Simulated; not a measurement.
## armchair graphene nanoribbon (N = 10, bare edges): bands by functional and under strain

What gap, if any, does the armchair graphene nanoribbon (N = 10, bare edges) have, and how does it change with the functional and under strain?

Calculated with an electronic-structure code; DFT PBE, plane waves, PAW; relaxation of a wire's period, in the first sound run; inputs show where later runs differ.

Report form: the programs' logs are mostly left out.

### Step 1. Starting point

The cell holds 20 atoms: 20 C. Its edges and angles: a = 18.068 Å, b = 7.000 Å, c = 4.260 Å, α = 90.0°, β = 90.0°, γ = 90.0°. Vacuum lies along a and b. The structure's axis is c.

### Step 2. Relaxation of atoms and period

Band widths follow the bond lengths, so the wire is relaxed first. The atoms and the third cell vector are free; the box across stays fixed as vacuum. Moments are seeded so that a magnetic state can form if it lies lower. A Fermi-Dirac smearing is set since the result may be a metal. The pressure printed is a third of the stress's trace over the whole box, vacuum included; only the stress along the axis is relaxed.

The input, input.yaml:

```yaml
crystal:
  lattice:
    - [18.068, 0.0, 0.0]
    - [0.0, 7.0, 0.0]
    - [0.0, 0.0, 4.26]
  atoms:
    - { symbol: C, position: [0.193712641, 0.5, 0.0], spin: 0.5 }
    - { symbol: C, position: [0.329837954, 0.5, 0.0] }
    - { symbol: C, position: [0.465963266, 0.5, 0.0] }
    - { symbol: C, position: [0.602088579, 0.5, 0.0] }
    - { symbol: C, position: [0.738213891, 0.5, 0.0] }
    - { symbol: C, position: [0.193712641, 0.5, 0.333333333], spin: 0.5 }
    - { symbol: C, position: [0.329837954, 0.5, 0.333333333] }
    - { symbol: C, position: [0.465963266, 0.5, 0.333333333] }
    - { symbol: C, position: [0.602088579, 0.5, 0.333333333] }
    - { symbol: C, position: [0.738213891, 0.5, 0.333333333] }
    - { symbol: C, position: [0.261775297, 0.5, 0.5] }
    - { symbol: C, position: [0.39790061, 0.5, 0.5] }
    - { symbol: C, position: [0.534025922, 0.5, 0.5] }
    - { symbol: C, position: [0.670151235, 0.5, 0.5] }
    - { symbol: C, position: [0.806276548, 0.5, 0.5], spin: -0.5 }
    - { symbol: C, position: [0.261775297, 0.5, 0.833333333] }
    - { symbol: C, position: [0.39790061, 0.5, 0.833333333] }
    - { symbol: C, position: [0.534025922, 0.5, 0.833333333] }
    - { symbol: C, position: [0.670151235, 0.5, 0.833333333] }
    - { symbol: C, position: [0.806276548, 0.5, 0.833333333], spin: -0.5 }
magnetization:
  spin_polarized: true
kpoints:
  mp_grid: { grid: [1, 1, 19] }
scf:
  occupations: { method: fermi_dirac, width: 0.05 }
hamiltonian:
  xc: pbe
relax:
  cell: { fix: [a, b, alpha, beta, gamma] }
  max_steps: 60
```

The run is started by

```
> dft run input.yaml --threads 8 --pin off --max-ram 16384MiB --backend cpu --events-out ev --progress --plain --runs-dir out
```

Run time: 82 s. Hardware: 8 threads of Arm Neoverse V2, shared host; peak memory 1.7 GiB; 11 min of CPU time.

The steps of the relaxation:

```
step  energy less that of the first step (eV)  largest force component (eV/Å)  pressure (GPa)  volume (Å³)
   1                                   0.0000                          6.9507           -1.35       538.79
   2                                  -1.5498                          4.4061           -0.69       541.40
   3                                   1.0788                         21.6226            3.37       552.26
   4                                  -1.9920                          2.4522           -0.36       545.83
   5                                  -2.0765                          0.3807           -0.08       547.05
   6                                  -2.0787                          0.0949            0.02       546.30
   7                                  -2.0790                          0.0142            0.03       546.79
   8                                  -2.0791                          0.0017            0.02       546.79
  9*                                  -2.0887                          0.0020            0.05       546.79
```

Relaxation steps marked * repeat the geometry before them on a plane-wave basis chosen anew for their cell, so energy and pressure can jump there. Relaxation step 3 was tried and not accepted.

The run keeps the 4 symmetry operations that it works with, so distortions that break them were not tested.

```
cell as run  before  after  change
      c (Å)   4.260  4.323  +1.5 %
```

The atoms that moved most (Å, along periodic axes as changes of fractional coordinates times the final cell, across vacuum about the mean position):

```
atom      dx     dy      dz  length
 C15  -0.108  0.000   0.101   0.148
 C20  -0.108  0.000  -0.101   0.148
  C6   0.108  0.000  -0.101   0.148
  C1   0.108  0.000   0.101   0.148
 C10   0.006  0.000  -0.018   0.019
  C5   0.006  0.000   0.018   0.019
 C11  -0.006  0.000   0.018   0.019
 C16  -0.006  0.000  -0.018   0.019
```

This step gave:

| Item | Value |
| --- | --- |
| cell length along the wire | 4.323 Å |

The cell's length comes to 4.323 Å with no moment.

### Step 3. The perfect wire

This step: DFT PBE, plane waves, PAW; channels and complex bands of a perfect wire.

At the relaxed period the Bloch states of the perfect wire are found at each energy: those that move forward count the open channels, and those that decay describe how a disturbance dies away inside the wire itself. An energy step of 0.035 eV is under the 0.039 eV that the program asks for its thermal average at 300 K.

The input, input.yaml:

```yaml
crystal:
  lattice:
    - [18.068, 0.0, 0.0]
    - [0.0, 7.0, 0.0]
    - [0.0, 0.0, 4.3232509959]
  atoms:
    - { symbol: C, position: [0.199706107, 0.5, 0.023472403] }
    - { symbol: C, position: [0.329705735, 0.5, 0.000727372] }
    - { symbol: C, position: [0.46604497, 0.5, 0.00023511] }
    - { symbol: C, position: [0.602127296, 0.5, 0.001037735] }
    - { symbol: C, position: [0.738569263, 0.5, 0.004218773] }
    - { symbol: C, position: [0.199706107, 0.5, 0.30986093] }
    - { symbol: C, position: [0.329705735, 0.5, 0.332605961] }
    - { symbol: C, position: [0.46604497, 0.5, 0.333098223] }
    - { symbol: C, position: [0.602127296, 0.5, 0.332295598] }
    - { symbol: C, position: [0.738569263, 0.5, 0.32911456] }
    - { symbol: C, position: [0.261419921, 0.5, 0.504218766] }
    - { symbol: C, position: [0.397861895, 0.5, 0.501037735] }
    - { symbol: C, position: [0.533944222, 0.5, 0.500235103] }
    - { symbol: C, position: [0.670283454, 0.5, 0.500727372] }
    - { symbol: C, position: [0.800283079, 0.5, 0.523472407] }
    - { symbol: C, position: [0.261419921, 0.5, 0.829114567] }
    - { symbol: C, position: [0.397861895, 0.5, 0.832295598] }
    - { symbol: C, position: [0.533944222, 0.5, 0.83309823] }
    - { symbol: C, position: [0.670283454, 0.5, 0.832605961] }
    - { symbol: C, position: [0.800283079, 0.5, 0.809860926] }
kpoints:
  mp_grid: { grid: [1, 1, 19] }
  band_path: { path: ["Γ", Z], npoints: 50 }
scf:
  occupations: { method: fermi_dirac, width: 0.05 }
hamiltonian:
  xc: pbe
output:
  transmission:
    e_range: [-2, 2]
    de: 0.035
    kmesh: [1, 1]
    reduced_basis: true
    leads: [[0, 0]]
  dos: { e_range: [-5, 4] }
  write_potential: true
  write_density: true
  volumetric_format: npy
  elf: true
```

Elapsed: 37 min, on 8 threads; peak memory 11 GiB.

Numbers from this step:

| Item | Value |
| --- | --- |
| channels at the energy nearest the Fermi level, one spin | 0 |
| conductance of the lead as this run defines it | 2.03e-8 G₀ |
| slowest decay in the lead at the energy nearest the Fermi level | 0.0825 Å⁻¹ |
| band gap | 0.9731 eV |

The open channels of the lead, one spin by energy, zero at the Fermi level:

energy (eV), open channels of the lead, one spin and a bar:
```
   -2.000       4.00 ########################
   -1.895       4.00 ########################
   -1.790       3.00 ##################
   -1.685       3.00 ##################
   -1.615       3.00 ##################
   -1.510       2.00 ############
   -1.405       2.00 ############
   -1.300       2.00 ############
   -1.195       2.00 ############
   -1.090       2.00 ############
   -0.985       2.00 ############
   -0.915       2.00 ############
   -0.810       2.00 ############
   -0.705       2.00 ############
   -0.600       2.00 ############
   -0.495       1.00 ######
   -0.390       0.00 
   -0.285       0.00 
   -0.215       0.00 
   -0.110       0.00 
   -0.005       0.00 
    0.100       0.00 
    0.205       0.00 
    0.310       0.00 
    0.415       0.00 
    0.485       0.00 
    0.590       2.00 ############
    0.695       3.00 ##################
    0.800       4.00 ########################
    0.905       4.00 ########################
    1.010       4.00 ########################
    1.115       4.00 ########################
    1.185       4.00 ########################
    1.290       5.00 ##############################
    1.395       5.00 ##############################
    1.500       5.00 ##############################
    1.605       5.00 ##############################
    1.710       5.00 ##############################
    1.815       4.00 ########################
    1.885       4.00 ########################
```

The slowest values at each energy, most degenerate partners merged, listed up to 1.5 1/Å. Im kz of the slowest decaying states against energy, zero at the Fermi level:

```
energy (eV)  decay 1 (Å⁻¹)  decay 2 (Å⁻¹)  decay 3 (Å⁻¹)  decay 4 (Å⁻¹)
     -2.000         0.0840          0.239          0.355          0.436
     -1.790          0.133          0.299          0.363          0.396
     -1.615          0.154          0.332          0.422          0.451
     -1.405         0.0725          0.174          0.363          0.446
     -1.195          0.112          0.189          0.388          0.463
     -0.985          0.136          0.200          0.409          0.445
     -0.810          0.149          0.206          0.425          0.427
     -0.600          0.160          0.211          0.401          0.442
     -0.390         0.0598         0.0609          0.166          0.213
     -0.215         0.0762          0.101          0.168          0.212
     -0.005         0.0825          0.121          0.167          0.209
      0.205         0.0777          0.126          0.163          0.204
      0.415         0.0591          0.115          0.127          0.154
      0.590        0.00582         0.0926          0.142          0.186
      0.800          0.123          0.172          0.487          0.517
      1.010         0.0929          0.152          0.462          0.524
      1.185         0.0493          0.132          0.437          0.530
      1.395         0.0970          0.402          0.535          0.556
      1.605         0.0231          0.356          0.539          0.554
      1.815          0.106          0.138          0.295          0.543
```

Electronic bands along the path, in eV, zero at the Fermi level:

```
  point  band 37  band 38  band 39  band 40  band 41  band 42  band 43  band 44
      Γ    -1.83    -1.52    -0.55    -0.46     0.61     0.80     1.26     1.63
halfway    -2.42    -2.39    -1.92    -1.77     1.08     1.12     1.95     2.11
      Z    -2.50    -2.50    -2.44    -2.44     0.52     0.52     2.39     2.39
```

ELF in the ca plane at fractional y = 0.500, with atoms of C within 0.2 Å of it. It is the smooth field of the valence electrons, not physical close to the nuclei.

Ten even steps from '_' (0.00) to '@' (0.89), each cell a mean:
```
____________________________
____________..............__
::______..==++++++++++++++==
**::__..++%%%%##%%%%%%##%%%%
%%--__::**@@##::++@@##::++@@
++**##**++##@@**++##**++%%%%
--**@@##==++%%**--::::++%%**
**--..::++##**--**@@##--++##
##++====**@@@@**++******%%@@
::**@@%%::==##**::__..++##++
##==----**%%%%++**####++##%%
##--::--**%%##==**%%##==**%%
::**@@%%--==##**::..::++##++
**++++++**%%@@##++++++**%%@@
**::..::++##++::**@@%%--==##
==**%%##==**%%##--::--**%%##
++**##**++##%%##==----**%%##
++::..::==##++::**@@%%::==##
++**%%##==##@@##++++++**@@@@
--**@@##--**@@##--__..**@@##
####%%####%%##++..____==##%%
============--..______..::==
__......____________________
____________________________
```
Columns run along c (4.3 Å), rows up along a (18.1 Å). Atoms in or near the plane, at fractional coordinates: C at (0.02, 0.20), C at (0.00, 0.33), C at (0.00, 0.47), C at (0.00, 0.60), C at (0.00, 0.74), C at (0.31, 0.20), C at (0.33, 0.33), C at (0.33, 0.47), C at (0.33, 0.60), C at (0.33, 0.74), C at (0.50, 0.26), C at (0.50, 0.40), C at (0.50, 0.53), C at (0.50, 0.67) and more.

Electrostatic potential energy in the ca plane at fractional y = 0.500, with atoms of C within 0.2 Å of it. With pseudopotentials it is smooth inside the atoms' cores, unlike the true potential.

Values in eV, 24 rows by 14 columns, each cell a mean:
```
  4   4   4   4   4   4   4   4   4   4   4   4   4   4
  4   4   4   4   4   4   4   4   4   4   4   4   4   4
  4   4   4   4   4   4   4   4   4   4   4   4   4   4
  2   3   3   3   2   0  -4  -8  -5  -2  -4  -8  -5  -1
 -3   0   1   1  -2 -15 -46 -70 -57 -32 -48 -69 -57 -24
-41 -28 -12 -22 -39 -40 -32 -28 -20 -10 -16 -27 -31 -37
-59 -42 -18 -33 -57 -55 -32 -11  -5  -2  -4  -9 -24 -49
-10  -5  -2  -3  -8 -25 -53 -64 -44 -18 -34 -60 -59 -34
-23 -14  -6 -11 -21 -28 -34 -36 -23 -10 -18 -33 -36 -30
-71 -50 -21 -39 -67 -66 -37  -8  -3  -1  -2  -6 -26 -59
-16  -9  -4  -6 -13 -25 -41 -47 -31 -13 -24 -44 -45 -30
-13  -7  -3  -5 -11 -25 -46 -53 -37 -15 -28 -50 -51 -32
-67 -47 -19 -36 -63 -63 -36  -9  -4  -2  -3  -7 -26 -56
-29 -18  -8 -14 -27 -32 -32 -29 -18  -8 -14 -26 -31 -32
 -9  -3  -2  -2  -6 -26 -57 -68 -48 -20 -37 -65 -64 -36
-54 -37 -15 -28 -51 -50 -31 -13  -6  -3  -5 -11 -24 -46
-48 -32 -13 -24 -45 -45 -30 -16  -9  -4  -7 -14 -25 -41
 -9  -4  -2  -3  -7 -25 -57 -70 -51 -22 -40 -67 -64 -36
-46 -36 -19 -29 -45 -40 -29 -23 -15  -6 -11 -21 -27 -36
-56 -45 -25 -38 -55 -45 -18  -2   1   2   2   0 -11 -36
 -1   0   1   0  -1   0   1   3   3   3   3   3   2   0
  4   4   4   4   4   4   4   4   4   4   4   4   4   4
  4   4   4   4   4   4   4   4   4   4   4   4   4   4
  4   4   4   4   4   4   4   4   4   4   4   4   4   4
```
Columns run along c (4.3 Å; values clipped at the 3rd and 97th percentile), rows up along a (18.1 Å). Atoms in or near the plane, at fractional coordinates: C at (0.02, 0.20), C at (0.00, 0.33), C at (0.00, 0.47), C at (0.00, 0.60), C at (0.00, 0.74), C at (0.31, 0.20), C at (0.33, 0.33), C at (0.33, 0.47), C at (0.33, 0.60), C at (0.33, 0.74), C at (0.50, 0.26), C at (0.50, 0.40), C at (0.50, 0.53), C at (0.50, 0.67) and more.

Valence density in the ca plane at fractional y = 0.500, with atoms of C within 0.2 Å of it. It is the smooth field of the valence electrons, not physical close to the nuclei.

Values in e/Å³, 24 rows by 14 columns, each cell a mean:
```
0.0 0.0 0.0 0.0 0.0 0.0 0.0 0.0 0.0 0.0 0.0 0.0 0.0 0.0
0.0 0.0 0.0 0.0 0.0 0.0 0.0 0.0 0.0 0.0 0.0 0.0 0.0 0.0
0.0 0.0 0.0 0.0 0.0 0.0 0.0 0.0 0.0 0.0 0.0 0.0 0.0 0.0
0.1 0.0 0.0 0.0 0.1 0.2 0.3 0.4 0.5 0.5 0.5 0.5 0.4 0.2
0.5 0.2 0.1 0.2 0.4 0.9 1.5 1.7 2.0 2.3 2.1 1.7 1.6 1.2
1.4 1.2 1.0 1.1 1.3 1.7 1.8 1.3 1.1 1.0 1.1 1.2 1.7 1.8
1.7 1.6 1.5 1.5 1.6 1.8 1.6 0.9 0.5 0.3 0.4 0.7 1.4 1.9
0.8 0.4 0.3 0.3 0.7 1.4 1.8 1.7 1.6 1.5 1.6 1.7 1.9 1.6
1.2 0.8 0.6 0.7 1.0 1.6 1.9 1.4 1.0 0.9 1.0 1.3 1.8 1.8
1.8 1.8 1.7 1.7 1.8 1.9 1.6 0.7 0.3 0.2 0.3 0.6 1.3 1.9
1.0 0.6 0.4 0.5 0.9 1.5 1.9 1.6 1.3 1.1 1.2 1.5 1.8 1.7
0.9 0.5 0.4 0.4 0.8 1.5 1.9 1.6 1.4 1.3 1.4 1.6 1.9 1.7
1.8 1.7 1.6 1.6 1.7 1.9 1.6 0.8 0.4 0.2 0.3 0.6 1.4 1.9
1.3 0.9 0.7 0.8 1.2 1.7 1.8 1.3 0.9 0.7 0.8 1.2 1.7 1.8
0.8 0.4 0.2 0.3 0.6 1.3 1.9 1.8 1.7 1.6 1.7 1.8 1.9 1.6
1.6 1.4 1.3 1.4 1.6 1.8 1.7 0.9 0.5 0.3 0.4 0.8 1.5 1.9
1.5 1.3 1.1 1.2 1.5 1.8 1.7 1.0 0.6 0.4 0.5 0.9 1.5 1.8
0.8 0.4 0.3 0.4 0.6 1.3 1.9 1.8 1.8 1.7 1.8 1.8 1.9 1.6
1.6 1.6 1.6 1.6 1.5 1.8 1.7 1.1 0.8 0.6 0.7 1.0 1.6 1.9
1.4 1.6 1.8 1.7 1.4 1.3 0.9 0.3 0.1 0.1 0.1 0.3 0.7 1.2
0.2 0.2 0.2 0.2 0.2 0.2 0.1 0.1 0.0 0.0 0.0 0.0 0.1 0.2
0.0 0.0 0.0 0.0 0.0 0.0 0.0 0.0 0.0 0.0 0.0 0.0 0.0 0.0
0.0 0.0 0.0 0.0 0.0 0.0 0.0 0.0 0.0 0.0 0.0 0.0 0.0 0.0
0.0 0.0 0.0 0.0 0.0 0.0 0.0 0.0 0.0 0.0 0.0 0.0 0.0 0.0
```
Columns run along c (4.3 Å), rows up along a (18.1 Å). Atoms in or near the plane, at fractional coordinates: C at (0.02, 0.20), C at (0.00, 0.33), C at (0.00, 0.47), C at (0.00, 0.60), C at (0.00, 0.74), C at (0.31, 0.20), C at (0.33, 0.33), C at (0.33, 0.47), C at (0.33, 0.60), C at (0.33, 0.74), C at (0.50, 0.26), C at (0.50, 0.40), C at (0.50, 0.53), C at (0.50, 0.67) and more.

By hand: a barrier of this wire, of length L, would pass T ∝ exp(−2κL) at this energy; with κ = 0.0825 Å⁻¹ one decade takes ln 10 / (2κ) = 14.0 Å.

At the computed energy nearest the Fermi level there are 0 channels a spin, and the thermal average gives 2.0e-8 G₀; the gap is 0.97 eV.

### Step 4. Another level of theory, level LDA, cutoff 420 eV

This step: DFT LDA, plane waves, PAW; bands of a perfect wire at the PBE geometry.

The atoms stay at the PBE geometry and the functional changes. At fixed atoms LDA and the gradient-corrected functionals usually give like bands; this run checks that. Against the first PBE run of this kind, the mesh along the wire has 14 points against 19.

Changes to input.yaml since step 3:

```diff
@@ -27,3 +27,3 @@
 kpoints:
-  mp_grid: { grid: [1, 1, 19] }
+  mp_grid: { grid: [1, 1, 14] }
   band_path: { path: ["Γ", Z], npoints: 50 }
@@ -32,14 +32,2 @@
 hamiltonian:
-  xc: pbe
-output:
-  transmission:
-    e_range: [-2, 2]
-    de: 0.035
-    kmesh: [1, 1]
-    reduced_basis: true
-    leads: [[0, 0]]
-  dos: { e_range: [-5, 4] }
-  write_potential: true
-  write_density: true
-  volumetric_format: npy
-  elf: true
+  xc: lda
```

It took 9.6 s on 8 threads; peak memory 1.9 GiB.

This step gave:

* band gap: 0.9938 eV

Electronic bands along the path, in eV, zero at the Fermi level:

```
  point  band 37  band 38  band 39  band 40  band 41  band 42  band 43  band 44
      Γ    -1.85    -1.53    -0.57    -0.47     0.58     0.78     1.22     1.58
halfway    -2.43    -2.40    -1.93    -1.78     1.09     1.13     1.92     2.07
      Z    -2.50    -2.50    -2.45    -2.45     0.53     0.53     2.34     2.34
```

The gap is 0.994 eV, against 0.973 eV under PBE at the relaxed period.

### Step 5. Another level of theory, level PBEsol, cutoff 420 eV

This step: DFT PBEsol, plane waves, PAW; bands of a perfect wire at the PBE geometry.

Changes to input.yaml since step 4:

```diff
@@ -32,2 +32,2 @@
 hamiltonian:
-  xc: lda
+  xc: pbesol
```

Wall time 9.6 s (8 threads); peak memory 1.9 GiB; 73 s of CPU time.

Electronic bands along the path, in eV, zero at the Fermi level:

```
  point  band 37  band 38  band 39  band 40  band 41  band 42  band 43  band 44
      Γ    -1.85    -1.54    -0.57    -0.47     0.59     0.79     1.24     1.59
halfway    -2.42    -2.39    -1.93    -1.79     1.09     1.13     1.93     2.09
      Z    -2.50    -2.50    -2.46    -2.46     0.53     0.53     2.36     2.36
```

The gap is 0.998 eV, against 0.973 eV under PBE at the relaxed period.

### Step 6. Another level of theory, level r2SCAN, cutoff 500 eV

This step: DFT r2SCAN, plane waves, PAW; bands of a perfect wire at the PBE geometry.

The atoms stay at the PBE geometry and the functional changes. r2SCAN also reads the kinetic-energy density; it often gives larger moments and wider gaps than PBE, at a higher cost. Against the first PBE run of this kind, the cutoff is 500 eV against 420 and the mesh along the wire has 14 points against 19.

Changes to input.yaml since step 5:

```diff
@@ -32,2 +32,2 @@
 hamiltonian:
-  xc: pbesol
+  xc: r2scan
```

It took 17 s on 8 threads; peak memory 3 GiB.

Electronic bands along the path, in eV, zero at the Fermi level:

```
  point  band 37  band 38  band 39  band 40  band 41  band 42  band 43  band 44
      Γ    -1.97    -1.63    -0.61    -0.50     0.63     0.84     1.34     1.73
halfway    -2.64    -2.60    -2.06    -1.90     1.14     1.19     2.07     2.24
      Z    -2.72    -2.72    -2.61    -2.61     0.56     0.56     2.55     2.55
```

The gap is 1.06 eV, against 0.973 eV under PBE at the relaxed period.

### Step 7. Another level of theory, level HSE06, cutoff 420 eV

This step: DFT HSE06, plane waves, PAW; levels of a perfect wire at the PBE geometry.

The atoms stay at the PBE geometry and the functional changes. HSE06 mixes in a quarter of short-range exact exchange, which removes part of the self-interaction that closes gaps; it is dear, so the mesh is thinner and no path is run. Against the first PBE run of this kind, the mesh along the wire has 7 points against 19.

Changes to input.yaml since step 6:

```diff
@@ -27,4 +27,3 @@
 kpoints:
-  mp_grid: { grid: [1, 1, 14] }
-  band_path: { path: ["Γ", Z], npoints: 50 }
+  mp_grid: { grid: [1, 1, 7] }
 scf:
@@ -32,2 +31,2 @@
 hamiltonian:
-  xc: r2scan
+  xc: hse06
```

It took 19 s on 8 threads; peak memory 5.1 GiB; 2.2 min of CPU time.

The gap is 1.37 eV, against 0.973 eV under PBE at the relaxed period.

(Continued in part 2 of 2.)

[Logs are printed without paths, hosts, clocks, repeated set-up lines and the standing remarks that a program may print on its own settings, such as how far it seeks lower states.]

[Hosts, paths, dates, database ids (printed as entryN), source tags and the programs' standing remarks are cut or masked in the printed files.]
